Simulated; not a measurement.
## 1T-TaS2 bilayer, AA: dipole of the cell against applied field, fitted and tested on a withheld row

System: 1T-TaS2 bilayer, AA, 4 S and 2 Ta in the cell. Cell as run: a = 3.375, b = 3.375, c = 27.054 Å, angles 90.0, 90.0, 120.0°, 6 atoms. From the study “1T-TaS2 bilayer (AA) in a perpendicular field”.

Method: plane-wave DFT, r2SCAN-D4, built-in PAW; response to a field along the normal, atoms held. The program's warnings: xc potential rough in thin density. There is no gap over 0.03 eV, with or without the field. The first relaxation ran with spin and lost its moment, and the later runs have none; other magnetic states were not tried. Spin-orbit coupling is left out, which matters for the bands of elements this heavy.

Computed values, one withheld:

```
applied field (V/Å)  dipole of the cell (e·Å)
               -0.3                   -0.1783
               -0.1                         ?
                  0                    0.0000
                0.1                    0.0594
                0.5                    0.2972
```

Q: Choose a law, fit it, and give the withheld dipole of the cell (applied field = -0.1 V/Å).

**Law.** In a weak field the induced dipole is proportional to the field, so the points should lie on a straight line whose intercept is the permanent dipole. In symbols, p = c0 + c1 F, with dipole of the cell in e·Å.

**Fit.** Least squares on 4 rows: the means are 0.075 for F and 0.044575 for the value; the sums about the means are Sxx = 0.3275 and Sxy = 0.194657. So c1 = Sxy/Sxx = 0.594374 and c0 = 0.044575 − c1 × 0.075 = -3.0534e-6.

```
applied field (V/Å)  computed       fit  computed − fit
               -0.3   -0.1783  -0.17832         0.00002
                  0    0.0000   0.00000         0.00000
                0.1    0.0594   0.05943        -0.00003
                0.5    0.2972   0.29718         0.00002
```

The slope, 0.594 e Å²/V, is the response of the cell; times 14.40 eV Å it is a polarisability volume α of 8.56 Å³. Over the cell's area of 9.866 Å², 4πα/A = 10.9 Å, which in a slab model is d (1 − 1/ε).

**Prediction.** At applied field = -0.1 V/Å the law predicts -0.05944 e·Å. The computed value is -0.0594 e·Å, within one unit of its last digit of the prediction. The row lies between fitted rows, so this is an interpolation. The miss is of the size of the rounding of the printed values.

Wall times in the study that this comes from, which may hold more runs than are used here (r2SCAN-D4, TaS2, 6 atoms, k-mesh 18×18×1, cutoff 500 eV), all on 4 threads of Intel Xeon Platinum 8488C (Sapphire Rapids), shared host:

| run | runs | wall time |
| --- | --- | --- |
| SCF, bands and DOS | 2 | 29 to 30 s each |
| SCF and bands | 3 | 16 to 20 s each |

[Logs are printed without paths, hosts, clocks, repeated set-up lines and the standing remarks that a program may print on its own settings, such as how far it seeks lower states.]

[Hosts, paths, dates, database ids (printed as entryN), source tags and the programs' standing remarks are cut or masked in the printed files.]

[Maps of the electrostatic potential energy from the program leave out the sawtooth potential of an applied field or a dipole correction, so their vacuum need not be flat; planar profiles and work functions include it.]
